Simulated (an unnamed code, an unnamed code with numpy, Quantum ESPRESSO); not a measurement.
# LaSb (invented, zincblende type): band edges in two programs, part 5 of 5

Aim: do two plane-wave programs agree on the gap, masses and deformation potentials of LaSb (invented, zincblende type)?

Quantum ESPRESSO 7.5 and the unnamed code; DFT PBE, scalar-relativistic, plane waves, GBRV ultrasoft pseudopotentials (the session's first sound run).

So far, hole density-of-states mass at 300 K (m_e): step 5 (transport from the interpolated bands, Quantum ESPRESSO) 6.61; step 11 (unnamed code with numpy, PBE, PAW set soft 1) 6.64. Also gap (eV): step 4 (effective masses, Quantum ESPRESSO) 1.31; step 10 (effective masses, the unnamed code, PBE) 1.31.

### Step 12. Deformation potentials, the unnamed code (continued)

Central differences at +-0.005; hydro per unit volume strain; trig: xy = yz = xz; mean over a degenerate set; potential at the nuclei: smooth potential under a Gaussian of 0.2 Å, mean over atoms; neither reference gives absolute potentials. Deformation, by row:

```
strain        band               point  kx (Å⁻¹)  ky (Å⁻¹)  kz (Å⁻¹)  dE/d(strain), from the electrostatic potential at the nuclei (eV)  the same from the deepest semicore band (eV)  lowest branch less the mean (eV)  highest branch less the mean (eV)
 hydro  conduction                   W    -0.863    -0.432         0                                                              2.033                                         3.403                                 -                                  -
 hydro  conduction  (0.13,-0.53,-0.34)    -0.863    -0.284     0.054                                                              1.984                                         3.354                                 -                                  -
 hydro  conduction            Γ-X 0.82     0.705         0         0                                                              1.919                                         3.289                                 -                                  -
 hydro     valence                   W    -0.863    -0.432         0                                                              1.006                                         2.377                                 -                                  -
    zz  conduction                   W    -0.863    -0.432         0                                                              1.661                                         3.031                                 -                                  -
    zz  conduction                   W    -0.863         0    -0.432                                                              2.778                                         4.147                                 -                                  -
    zz  conduction  (0.13,-0.53,-0.34)    -0.863    -0.284     0.054                                                              2.222                                         3.592                                 -                                  -
    zz  conduction  (0.13,-0.53,-0.34)    -0.863     0.054    -0.284                                                              2.687                                         4.056                                 -                                  -
    zz  conduction  (0.13,-0.53,-0.34)    -0.284     0.054    -0.863                                                              1.046                                         2.416                                 -                                  -
    zz  conduction            Γ-X 0.82     0.705         0         0                                                              2.681                                          4.05                                 -                                  -
    zz  conduction            Γ-X 0.82         0         0     0.705                                                              0.398                                         1.768                                 -                                  -
    zz     valence                   W    -0.863    -0.432         0                                                              1.715                                         3.085                                 -                                  -
    zz     valence                   W    -0.863         0    -0.432                                                             -0.407                                         0.962                                 -                                  -
  trig  conduction                   W    -0.863    -0.432         0                                                             -0.006                                        -0.003                                 -                                  -
  trig  conduction  (0.13,-0.53,-0.34)    -0.863    -0.284     0.054                                                              0.133                                         0.137                                 -                                  -
  trig  conduction            Γ-X 0.82     0.705         0         0                                                             -0.013                                         -0.01                                 -                                  -
  trig     valence                   W    -0.863    -0.432         0                                                             -0.007                                        -0.004                                 -                                  -
```

One per cent more volume, by uniform scaling, moves the gap of 1.31 eV by +10 meV.

### Step 13. Zone-centre phonons and dielectric response, the unnamed code

The force constants come from the linear response of the density to a displacement.

This step: DFT PBE, scalar-relativistic, plane waves, PAW; PAW set soft_1 (unnamed code).

Input file input.yaml:

```yaml
crystal:
  lattice:
    - [0.0, 3.639672518, 3.639672518]
    - [3.639672518, 0.0, 3.639672518]
    - [3.639672518, 3.639672518, 0.0]
  atoms:
    - { symbol: La, position: [0.0, 0.0, 0.0] }
    - { symbol: Sb, position: [0.25, 0.25, 0.25] }
kpoints:
  mp_grid: { grid: [6, 6, 6] }
hamiltonian:
  xc: pbe
  pseudopotentials: { kind: paw, paw: { folder: soft_1 } }
scf:
  occupations: { method: fixed }
output:
  eigenvalues: true
phonons:
  method: dfpt
  dielectric: true
  rigid_motions: translations
```

On the command line:

```console
> dft run input.yaml --threads 4 --pin off --max-ram 9216MiB --backend cpu --events-out ev --progress --plain --runs-dir out
```

Numbers of over 12 decimals in the logs are rounded to 6 here.

Log:

```text
[...]
Crystal: 2 atoms, lattice volume = 96.431 Å³
Basis set: ecut = 420 eV, 1893 PW (Γ), exchange–correlation on 72×72×72 points (8 copies of the dense FFT grid, shifted against one another)
Bands: 17, of which v1, the nominal top of the filled ones, is band 13 counted from 1 (12 counted from 0)
Symmetry: 24 space group operations
k-points: 46 of 216 (irreducible under 4 space group operations, time reversal used)
[...]
optical modes at Γ + LO–TO along q̂ = [1.0000, 0.0000, 0.0000]:
      ω (cm⁻¹)  modes    IR ((D/Å)²/amu)
[...]
optical modes at Γ + LO–TO along q̂ = [0.0000, 1.0000, 0.0000]:
      ω (cm⁻¹)  modes    IR ((D/Å)²/amu)
        132.38      2             6.6556
        162.31      1             3.3278
  optical modes at Γ + LO–TO along q̂ = [0.0000, 0.0000, 1.0000]:
      ω (cm⁻¹)  modes    IR ((D/Å)²/amu)
        132.38      2             6.6556
        162.31      1             3.3278
[key lines of the parts left out:]
SCF converged after 10 iterations
Free energy (F): -12736.346214 eV
Fermi energy:    5.443940 eV
```

Run time: 16 s. Hardware: 4 threads of AMD EPYC 7R13 (Zen 3), shared host; peak memory 0.77 GiB.

This step gave:

```
VBM k         : 0.3333, -0.5, -0.1667
CBM k         : 0.1667, -0.5, -0.3333
Γ frequencies : 0, 0, 0, 132.4, 132.4, 132.4 cm⁻¹ (negative: imaginary), no LO-TO term
point group   : -43m
```

ε∞:

```
8.34 0.00 0.00
0.00 8.34 0.00
0.00 0.00 8.34
```

ε₀ (ions relaxed, fixed cell):

```
12.54  0.00  0.00
 0.00 12.54  0.00
 0.00  0.00 12.54
```

Born charge (rows field, columns displacement) (e), principal values of the symmetric part by kind of site:

```
atom  atoms with these values    low  middle   high   mean
 La1                        1   3.06    3.06   3.06   3.06
 Sb2                        1  -3.06   -3.06  -3.06  -3.06
```

In full for Sb2:

```
-3.06  0.00  0.00
 0.00 -3.06  0.00
 0.00  0.00 -3.06
```

The ions raise the dielectric constant from 8.34 to 12.5, as means over the axes. At Γ itself the modes leave out the LO-TO term; with it the longitudinal polar modes lie above their transverse partners.

### Step 14. Summary of results

| Property | Result |
| --- | --- |
| gap | 1.31 (Quantum ESPRESSO), 1.31 (unnamed code) eV |
| electron conductivity mass | 1.06 (Quantum ESPRESSO), 1.13 (unnamed code) mₑ |
| Seebeck, n-type 1e19 cm⁻³, 300 K | -538 (Quantum ESPRESSO), -543 (unnamed code) µV/K |
| Seebeck, p-type 1e19 cm⁻³, 300 K | 516 (Quantum ESPRESSO), 516 (unnamed code) µV/K |
| volume deformation potential of the gap | 1.02 (Quantum ESPRESSO), 1.03 (unnamed code) eV |
| pressure coefficient of the gap | -31.2 (Quantum ESPRESSO), -31.5 (unnamed code) meV/GPa |
| bulk modulus | 32.8 (Quantum ESPRESSO), 32.6 (unnamed code) GPa |
| C44 | 3.6 (Quantum ESPRESSO), 3.4 (unnamed code) GPa |
| ε∞ | 8.26 (Quantum ESPRESSO), 8.34 (unnamed code) |
| static dielectric constant | 12.3 (Quantum ESPRESSO), 12.5 (unnamed code) |

The gaps differ by 5 meV. Among the quantities of the table that exceed 0.2 in their units, and the masses, the largest relative difference is in the electron conductivity mass (6 %), and the median over these 10 is 1.0 %. The programs use different potentials, which explains part of the differences. Potentials of a single edge depend on each program's reference level, so only differences of edges are ranked here. The runs shown took (CPU time) 94 s in the unnamed code, on shared hosts. The structure was relaxed in Quantum ESPRESSO beforehand. The strained runs behind the potentials are not shown. Semilocal functionals usually give gaps that are too small, and light masses that are too light along with them. Spin–orbit coupling is left out, which can shift and split bands of the heavier elements. The structure was built on a prototype and is not known to exist; its stability against other structures was not tested.

[Launcher and loader lines and one remark on files are left out of these logs.]

[Logs are printed without paths, hosts, clocks, repeated set-up lines and the standing remarks that a program may print on its own settings, such as how far it seeks lower states.]

[Hosts, paths, dates, database ids (printed as entryN), source tags and the programs' standing remarks are cut or masked in the printed files.]
